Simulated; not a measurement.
# What other settings do to the phonons of BeH2 (model cell, started as fluorite)

Which inputs matter for the phonons of BeH2 (model cell, started as fluorite), and which break the run?

Method: DFT PBEsol, scalar-relativistic, plane waves, PAW.

The structure was built from a prototype and need not be the compound's stable phase.

**1. The structure**

Symmetry: Fm-3m, No. 225, cubic system. Conventional cell: a = 3.939 Å, b = 3.939 Å, c = 3.939 Å, α = 90.00°, β = 90.00°, γ = 90.00°. Nearest to Be lie 8 H at 1.71 Å. Nearest to H lie 4 Be at 1.71 Å. Farther neighbours are not listed.

**2. Response at finite wavevector**

The cell comes from relaxations at this level that are not shown. Stability and thermal properties need the whole zone. Linear response on a 4×4×4 q mesh gives force constants as far as a supercell of that size would.

input.yaml

```yaml
crystal:
  lattice:
    - [0.0, 1.9694231691, 1.9694231691]
    - [1.9694231691, 0.0, 1.9694231691]
    - [1.9694231691, 1.9694231691, 0.0]
  atoms:
    - { symbol: Be, position: [0.0, 0.0, 0.0] }
    - { symbol: H, position: [0.25, 0.25, 0.25] }
    - { symbol: H, position: [0.75, 0.75, 0.75] }
kpoints:
  mp_grid: { grid: [16, 16, 16] }
hamiltonian:
  xc: pbesol
scf:
  occupations: { method: methfessel_paxton, width: 0.15 }
output:
  eigenvalues: true
phonons:
  method: dfpt
  qmesh: [4, 4, 4]
  temperatures: { t_max: 1000, t_step: 50 }
  qpath:
    path:
      - [[0.0, 0.0, 0.0], [0.5, 0.0, 0.5], [0.625, 0.25, 0.625]]
      - [[0.375, 0.375, 0.75], [0.0, 0.0, 0.0], [0.5, 0.5, 0.5], [0.5, 0.25, 0.75], [0.5, 0.0, 0.5]]
    npoints: 10
```

Launch:

```sh
dft run input.yaml --threads 4 --pin off --max-ram 7168MiB --backend cpu --events-out ev --progress --plain --runs-dir out
```

Numbers of over 12 decimals in the logs are rounded to 6 here.

What it wrote:

```text
Warning: phonons: the dynamical matrix that this run interpolates holds no multipole term above the dipole-dipole one, and a site of this crystal is no centre of inversion, so its interpolated transverse optical and acoustic branches and sound speeds can stay off near Gamma, and the density of states and the thermodynamics with them. What a run solves at a wave vector of phonons.qpoints, Gamma apart, where the deck admits one, is free of this, and under fd what a larger phonons.supercell samples
Engine: dft, aarch64-unknown-linux-gnu
Pseudopotentials: kind: paw
Pseudopotential: Be, paw, valence charge 2, recommended cutoff 420 eV (normal), Be.paw
Pseudopotential: H, paw, valence charge 1, recommended cutoff 420 eV (normal), H.paw
Functional definition: PBEsol
  exchange = pbesol_x
  correlation = pbesol_c
Crystal: 3 atoms, lattice volume = 15.277 Å³
Basis set: ecut = 420 eV, 307 PW (Γ), exchange–correlation on 40×40×40 points (8 copies of the dense FFT grid, shifted against one another)
Bands: 6, of which v1, the nominal top of the filled ones, is band 2 counted from 1 (1 counted from 0)
Symmetry: 48 space group operations
k-points: 145 of 4096
Non-local potential: Be, projectors of the file, l = 0: 2, l = 1: 2, l = 2: 1
Non-local potential: H, projectors of the file, l = 0: 2, l = 1: 1
PAW form: soft (Blöchl's): semilocal exchange-correlation on the pseudo side does not see the compensation charge
PAW frozen core: Be, regenerated for the run's functional, and the local potential with it (the file was generated under x = pbe(κ = 0.804, μ = 0.219515), c = pbe(β = 0.066725))
PAW one-centre angular grid: Be, 110 points (default); XC on 64 Gauss nodes
PAW one-centre angular grid: H, 110 points (default); XC on 64 Gauss nodes
Initial density: superposition of atomic densities (neutral atoms: chi_scale 0, normalization atom), corrected by the library's trained network
Initial wavefunctions: pseudopotential atomic-orbital guess
Functional: x = pbesol(κ = 0.804, μ = 0.123457), c = pbesol(β = 0.046)
SCF iter   1: F=—  HF=-120.454554 eV  |F-HF|=—  |Δ(HF+E_count)|=         —  Δρ=6.58e-3  dr2=4.74e-3  ethr=1.77e-3  ⟨swp⟩=5.0  Hψ=7471  notcnv=0
preconditioner: auto → none  [metal: Δε(μ)=0.015 eV  Ē_g=14.024 eV  σ=0.150 eV  W_gap=0.08  n_scr=0 (ndim 8)  ℏωp=19.0 eV  f_vac=0.000  D(μ)=0.46/eV (n_scr^D=0)]
SCF iter   2: F=—  HF=-120.454331 eV  |F-HF|=—  |Δ(HF+E_count)|=   2.23e-4  S|Δr|=    0.00e0  Δρ=2.79e-3  dr2=9.27e-4  ethr=1.19e-4  ⟨swp⟩=1.0  Hψ=2030  notcnv=0
SCF iter   3: F=—  HF=-120.454303 eV  |F-HF|=—  |Δ(HF+E_count)|=   2.76e-5  S|Δr|=    0.00e0  Δρ=1.03e-4  dr2=1.25e-6  ethr=2.32e-5  ⟨swp⟩=1.0  Hψ=852  notcnv=0
SCF iter   4: F=—  HF=-120.454303 eV  |F-HF|=—  |Δ(HF+E_count)|=   3.30e-7  S|Δr|=    0.00e0  Δρ=1.48e-5  dr2=2.78e-8  ethr=3.12e-8  ⟨swp⟩=2.1  Hψ=1123  notcnv=0
SCF iter   5: F=—  HF=-120.454303 eV  |F-HF|=—  |Δ(HF+E_count)|=   1.05e-7  S|Δr|=    0.00e0  Δρ=3.18e-6  dr2=8.16e-10  ethr=6.94e-10  ⟨swp⟩=2.0  Hψ=1136  notcnv=0
SCF iter   6: F=-120.454303 eV  HF=-120.454303 eV  |F-HF|=1.82e-12  |Δ(HF+E_count)|=  2.14e-10  S|Δr|=    0.00e0  Δρ=3.31e-7  dr2=7.92e-12  ethr=1.00e-12  ⟨swp⟩=4.3  Hψ=3247  notcnv=0
SCF 1 converged in 6 iterations: F = -120.454303 eV  dr2 = 7.92e-12
  greatest PAW one-centre occupation: 0.341 electrons in one spin orbital (limit 2), on the H atom at site 2 (counted from 0), in its partial waves of l = 0
Initial density: read from a saved state, or passed on in memory by an earlier SCF of this step, an earlier step, the calling program or the single point that the run made first
iter 1 solved again at ethr=6.23e-9 eV; its pass at ethr=3.10e-3 eV (dr2=2.49e-7 eV) is discarded
SCF iter   1: F=—  HF=-120.454303 eV  |F-HF|=—  |Δ(HF+E_count)|=         —  Δρ=2.58e-7  dr2=4.27e-12  ethr=6.23e-9  ⟨swp⟩=3.1  Hψ=10107  notcnv=0
eigensolver tolerance schedule: the retry pair's looser diagonalisation over-reported the residual by 58306.44 of it (diagonalisation noise at 0.13 of the residual, at the tolerance the schedule requests for it); recorded, not acted on — ethr = c·dr2/N_el stays at c = 1.0e-1
preconditioner: auto → none  [metal: Δε(μ)=0.015 eV  Ē_g=14.027 eV  σ=0.150 eV  W_gap=0.08  n_scr=0 (ndim 8)  ℏωp=19.0 eV  f_vac=0.000  D(μ)=0.46/eV (n_scr^D=0)]
SCF iter   2: F=-120.454303 eV  HF=-120.454303 eV  |F-HF|=5.40e-13  |Δ(HF+E_count)|=   1.33e-8  S|Δr|=    0.00e0  Δρ=1.79e-7  dr2=2.42e-12  ethr=1.00e-12  ⟨swp⟩=3.6  Hψ=3271  notcnv=0
SCF 2 converged in 2 iterations: F = -120.454303 eV  dr2 = 2.42e-12
phonons: the bands overlap, so this run is a metal and interpolates without the dipole-dipole term. If the crystal is really an insulator or semiconductor, its LO-TO splitting is missing
NSCF: frozen V_eff on 145 k-points
NSCF: frozen V_eff on 349 k-points
DFPT response loops at q = (0, 0, 0) (fractional): preconditioner auto → Kerker (q_TF=auto, 2.182 Å⁻¹) (partly filled bands, converged f_vac=0.000); β = 1.00, the filter's whole step (`scf.mixing.beta` (0.50) is not read by the response loops under this deck's `scf.mixing.preconditioner`; to damp them name `kerker` or `kerker_dos`, under which they read `scf.mixing.beta`, and type it under 1.00, their step now; both keys bind the ground state too); Broyden in place of MSR1
NSCF: frozen V_eff on 4352 k-points
DFPT response loops at q = (0, 0, 0.25) (fractional): mixed as the last ones told, above
NSCF: frozen V_eff on 2196 k-points
DFPT response loops at q = (0, 0, -0.5) (fractional): mixed as the last ones told, above
NSCF: frozen V_eff on 2320 k-points
DFPT response loops at q = (0, 0.25, 0.25) (fractional): mixed as the last ones told, above
NSCF: frozen V_eff on 8192 k-points
DFPT response loops at q = (0, 0.25, -0.5) (fractional): mixed as the last ones told, above
NSCF: frozen V_eff on 4352 k-points
DFPT response loops at q = (0, 0.25, -0.25) (fractional): mixed as the last ones told, above
NSCF: frozen V_eff on 1242 k-points
DFPT response loops at q = (0, -0.5, -0.5) (fractional): mixed as the last ones told, above
NSCF: frozen V_eff on 2320 k-points
DFPT response loops at q = (0.25, -0.5, -0.25) (fractional): mixed as the last ones told, above
SCF converged after 6 iterations
Stability not checked: this state was not tested for a lower state beside it, because cold or Methfessel-Paxton smearing, or corrected tetrahedra, fill the levels in a way that the test cannot read (fill_not_monotonic; see scf.lower_state_search)
Free energy (F): -120.454303 eV
Harris-Foulkes:  -120.454303 eV  (|F-HF|=1.82e-12)
Internal energy: -120.453699 eV  (E = F + TS)
E sigma→0 (E₀):  -120.454152 eV
Entropy (-TS):   -0.000604 eV (-0.201 meV/atom)
Fermi energy:    6.235849 eV
--- Per-component energies (eV) ---
  E_band       = -1.975212
  E_kinetic    = 47.721990
  E_local      = -17.127334  (includes V_loc(G=0)·N_el)
  E_nonlocal   = 6.714674
  E_hartree    = 3.593893
  E_xc         = -37.466956
  E_vxc        = -44.164159  (∫ρ·V_xc dr)
  E_paw        = -57.902434  (= ΣΔE_a)
  E_vpaw       = -2.305879  (= ΣTr[D̂ρ^β])
  E_aug_tail   = -0.002280  (compensation charges beyond the density's cutoff)
  E_ewald      = -65.994782
  E_core_change = 0.009531  (= ΣΔE_core)
  E_smearing   = -0.000604  (= −TS)
  E_closure    = -0.000000  (closes the sum)
  Σ components = -120.454303   (vs F -120.454303, Δ=0.00e0)
--- Band table (eV; the first three rows and the last of 145) ---
  k-point 0: bands = ["-7.7872", "10.3915", "15.7114", "15.7114", "15.7114", "21.2468"]
  k-point 1: bands = ["-7.6943", "10.0834", "15.1108", "15.5475", "15.5475", "21.5241"]
  k-point 2: bands = ["-7.4150", "9.0459", "14.3618", "15.1554", "15.1554", "22.1616"]
  k-point 144: bands = ["0.0460", "0.0460", "6.0352", "7.4231", "18.2996", "18.2996"]
--- Phonons (Γ-DFPT): 2 representative perturbations + reference (Σ response iterations 7) ---
  ASR residual: 1.502e-4 → 0.000e0 eV/Å²; symmetrization residual: 2.621e-8 eV/Å²
  ASR residual per site (eV/Å²): 1.53e-5 1.50e-4 1.50e-4
  Γ frequencies (cm⁻¹): 0.00 0.00 0.00 444.89 444.89 444.89 1218.36 1218.36 1218.36
--- Phonons (arbitrary-q DFPT): 8 irreducible q on the 4×4×4 mesh ---
  q = [0.0000, 0.0000, 0.0000] (star 1, of the zone-centre solve; hermiticity 1.72e-8, symmetrization 8.84e-15): -0.00 -0.00 0.00 444.89 444.89 444.89 1218.36 1218.36 1218.36
  q = [0.0000, 0.0000, 0.2500] (star 8, 2 solved perturbations on 2176 of 4096 k-point pairs; hermiticity 4.70e-9, symmetrization 1.22e-14): -70.36 -70.36 200.25 643.63 694.32 694.32 1115.19 1128.39 1128.39
  q = [0.0000, 0.0000, -0.5000] (star 4, 2 solved perturbations on 1098 of 4096 k-point pairs; hermiticity 7.29e-7, symmetrization 7.47e-7): 50.76 50.76 206.05 830.27 937.78 1016.50 1016.50 1022.73 1022.73
  q = [0.0000, 0.2500, 0.2500] (star 6, 4 solved perturbations in 3616 linear systems a pass and spin channel, the states on 1160 of 4096 k-point pairs; hermiticity 9.06e-9, symmetrization 5.88e-15): -341.53 -341.53 27.96 27.96 339.65 658.83 1158.33 1230.81 1230.81
  q = [0.0000, 0.2500, -0.5000] (star 24, 4 solved perturbations in 12544 linear systems a pass and spin channel, the states on 4096 of 4096 k-point pairs; hermiticity 5.92e-9, symmetrization 4.07e-10): -735.47 -393.70 -154.26 130.48 471.72 490.80 1214.86 1235.13 1293.25
  q = [0.0000, 0.2500, -0.2500] (star 12, 4 solved perturbations in 6672 linear systems a pass and spin channel, the states on 2176 of 4096 k-point pairs; hermiticity 5.26e-9, symmetrization 7.49e-15): -884.54 -164.93 -83.72 143.12 748.22 832.77 1004.29 1090.77 1286.36
  q = [0.0000, -0.5000, -0.5000] (star 3, 4 solved perturbations in 1940 linear systems a pass and spin channel, the states on 621 of 4096 k-point pairs; hermiticity 5.55e-10, symmetrization 3.99e-11): -1502.13 -774.51 -774.51 -207.46 -207.46 474.07 1321.68 1321.68 1356.75
  q = [0.2500, -0.5000, -0.2500] (star 6, 4 solved perturbations in 3498 linear systems a pass and spin channel, the states on 1160 of 4096 k-point pairs; hermiticity 6.97e-8, symmetrization 3.48e-8): -915.39 -863.27 -236.90 265.84 265.84 989.68 989.68 1353.12 1369.01
  sum rule: each row above includes the acoustic sum rule's correction from the zone centre's row sums; it moved no ω² by more than (6.37 cm⁻¹)²
  mesh force constants: q→R imaginary residual 1.70e-17; ASR residual 1.502e-4 → 0.000e0 eV/Å²; symmetrization residual 2.220e-15 eV/Å²
  interpolated dispersion: 62 rows × 9 modes
  density of states and harmonic sums: on the 28×28×28 q-mesh, interpolated from the force constants of a 4×4×4 supercell (no non-analytic term)
  largest difference from the sums on the solved wave vectors: F 6.94e-2 eV, S 9.71e-5 and C_V 2.75e-5 eV/K
  zero-point energy: 0.312536 eV/cell   skipped modes (ω ≤ 0): 1856, of them read as no rigid motion or as one in doubt: 1853 (3.008e0 modes/cell left out, lowest -1502.13 cm⁻¹)   left out of the sums: 3.34e-1 of the cell's modes: C_V's classical limit lies that fraction below 3 k_B per atom; for a crystal, a wire or a layer, F and S can be off by more, and a phonons.interpolated_qmesh denser along its periods is the remedy for the sampling
```

It took 44 s on 4 threads of Arm Neoverse V2, shared host; peak memory 1.1 GiB; 2.8 min of CPU time.

Numbers from this step:

```yaml
volume_per_atom: 5.092 Å³
gap_on_the_k_mesh: 0 eV
sum_rule_residual_before_enforcement: 1.50e-4 eV/Å²
lowest_frequency_on_the_path: -1502 cm⁻¹
point_group: m-3m
highest_frequency_on_the_path_or_at_a_solved_wavevector: 1369 cm⁻¹
highest_optical_mode_at_the_zone_centre_no_lo_to_term: 1218 cm⁻¹
lowest_optical_zone_centre_mode: 444.9 cm⁻¹
lowest_mode_on_the_q_mesh_acoustic_modes_at_gamma_apart: -1502 cm⁻¹
```

Frequencies (cm⁻¹) solved at each irreducible wavevector; negative means imaginary. Frequencies by wavevector, by row:

```csv
q in reciprocal lattice units,star,mode 1,mode 2,mode 3,mode 4,mode 5,mode 6,mode 7,mode 8,mode 9
0 0 0,1,0,0,0,444.9,444.9,444.9,1218,1218,1218
0 0 0.25,8,-70.4,-70.4,200.2,643.6,694.3,694.3,1115,1128,1128
0 0 -0.5,4,50.8,50.8,206.1,830.3,937.8,1016,1016,1023,1023
0 0.25 0.25,6,-341.5,-341.5,28,28,339.6,658.8,1158,1231,1231
0 0.25 -0.5,24,-735.5,-393.7,-154.3,130.5,471.7,490.8,1215,1235,1293
0 0.25 -0.25,12,-884.5,-164.9,-83.7,143.1,748.2,832.8,1004,1091,1286
0 -0.5 -0.5,3,-1502,-774.5,-774.5,-207.5,-207.5,474.1,1322,1322,1357
0.25 -0.5 -0.25,6,-915.4,-863.3,-236.9,265.8,265.8,989.7,989.7,1353,1369
```

Symmetry leaves 8 wavevectors to solve. The lowest mode among them, the acoustic zeros apart, lies at q = (0, -0.5, -0.5) and is imaginary, 1502.1i cm⁻¹, so the energy falls along it.

**3. Test: Gaussian smearing 0.3 eV**

The change under test: Gaussian smearing 0.3 eV. Smearing changes how the states near the Fermi level or the gap screen a displacement. Against the base run the input also has a 2×2×2 q mesh.

Edit input.yaml of step 2 so:

```diff
@@ -14,3 +14,3 @@
 scf:
-  occupations: { method: methfessel_paxton, width: 0.15 }
+  occupations: { method: gaussian, width: 0.3 }
 output:
@@ -19,3 +19,3 @@
   method: dfpt
-  qmesh: [4, 4, 4]
+  qmesh: [2, 2, 2]
   temperatures: { t_max: 1000, t_step: 50 }
```

What it wrote:

```text
[...]
Crystal: 3 atoms, lattice volume = 15.277 Å³
Basis set: ecut = 420 eV, 307 PW (Γ), exchange–correlation on 40×40×40 points (8 copies of the dense FFT grid, shifted against one another)
Bands: 6, of which v1, the nominal top of the filled ones, is band 2 counted from 1 (1 counted from 0)
Symmetry: 48 space group operations
k-points: 145 of 4096
[...]
SCF iter   1: F=—  HF=-120.463154 eV  |F-HF|=—  |Δ(HF+E_count)|=         —  Δρ=6.87e-3  dr2=5.15e-3  ethr=1.77e-3  ⟨swp⟩=4.8  Hψ=7118  notcnv=0
[...]
SCF iter   6: F=-120.462875 eV  HF=-120.462875 eV  |F-HF|=2.84e-14  |Δ(HF+E_count)|=  1.31e-10  Δρ=1.36e-7  dr2=1.27e-12  ethr=1.00e-12  ⟨swp⟩=4.2  Hψ=3197  notcnv=0
SCF 1 converged in 6 iterations: F = -120.462875 eV  dr2 = 1.27e-12
[...]
SCF iter   2: F=-120.462875 eV  HF=-120.462875 eV  |F-HF|=2.56e-13  |Δ(HF+E_count)|=   3.30e-9  Δρ=1.12e-7  dr2=1.03e-12  ethr=1.00e-12  ⟨swp⟩=3.8  Hψ=3429  notcnv=0
SCF 2 converged in 2 iterations: F = -120.462875 eV  dr2 = 1.03e-12
[...]
NSCF: frozen V_eff on 145 k-points
[...]
SCF converged after 6 iterations
Free energy (F): -120.462875 eV
[...]
Internal energy: -120.446788 eV  (E = F + TS)
E sigma→0 (E₀):  -120.454831 eV
Entropy (-TS):   -0.016087 eV (-5.362 meV/atom)
Fermi energy:    6.252443 eV
[...]
--- Band table (eV; the first three rows and the last of 145) ---
[...]
ASR residual: 5.931e-5 → 0.000e0 eV/Å²; symmetrization residual: 3.706e-8 eV/Å²
  ASR residual per site (eV/Å²): 9.02e-7 5.93e-5 5.93e-5
  Γ frequencies (cm⁻¹): 0.00 0.00 0.00 446.60 446.60 446.60 1216.98 1216.98 1216.98
--- Phonons (arbitrary-q DFPT): 3 irreducible q on the 2×2×2 mesh ---
[...]
interpolated dispersion: 62 rows × 9 modes
[...]
```

Elapsed: 7.7 s, on 4 threads; peak memory 0.52 GiB; 27 s of CPU time.

Numbers from this step:

```
sum-rule residual before enforcement                    : 5.93e-5 eV/Å²
lowest frequency on the path                            : -1450 cm⁻¹
highest frequency on the path or at a solved wavevector : 1418 cm⁻¹
highest optical mode at the zone centre (no LO-TO term) : 1217 cm⁻¹
lowest optical zone-centre mode                         : 446.6 cm⁻¹
lowest mode on the q mesh (acoustic modes at Γ apart)   : -1450 cm⁻¹
```

Frequencies (cm⁻¹) solved at each irreducible wavevector; negative means imaginary. Frequencies by wavevector, by row:

```csv
q in reciprocal lattice units,star,mode 1,mode 2,mode 3,mode 4,mode 5,mode 6,mode 7,mode 8,mode 9
0 0 0,1,0,0,0,446.6,446.6,446.6,1217,1217,1217
0 0 -0.5,4,48.9,48.9,205.3,814.2,927.5,1016,1016,1023,1023
0 -0.5 -0.5,3,-1450,-578.7,-578.7,-206.5,-206.5,478.3,1313,1313,1370
```

Patterns of degenerate modes are one choice out of their space. The modes at Γ (shares of kinetic energy by element, %):

```csv
mode,frequency (cm⁻¹),symmetry,Be %,H %
1,0.0,acoustic,82,18
2,0.0,acoustic,82,18
3,0.0,acoustic,82,18
4,446.6,T1u,18,82
5,446.6,T1u,18,82
6,446.6,T1u,18,82
7,1217.0,T2g,0,100
8,1217.0,T2g,0,100
9,1217.0,T2g,0,100
```

Displacements in mode 4 (446.6 cm⁻¹), the largest set to 1:
```
Be1  0.00  0.03 -0.22
H2   0.00 -0.13  1.00
H3   0.00 -0.13  1.00
```

Displacements in mode 7 (1217.0 cm⁻¹), the largest set to 1:
```
Be1  0.00  0.00  0.00
H2  -0.34  0.45  1.00
H3   0.34 -0.45 -1.00
```

With Gaussian smearing 0.3 eV the modes at Γ move by up to 1.7 cm⁻¹.

[end of part 1 of 2]

[Logs are printed without paths, hosts, clocks, repeated set-up lines and the standing remarks that a program may print on its own settings, such as how far it seeks lower states.]

[Hosts, paths, dates, database ids (printed as entryN), source tags and the programs' standing remarks are cut or masked in the printed files.]
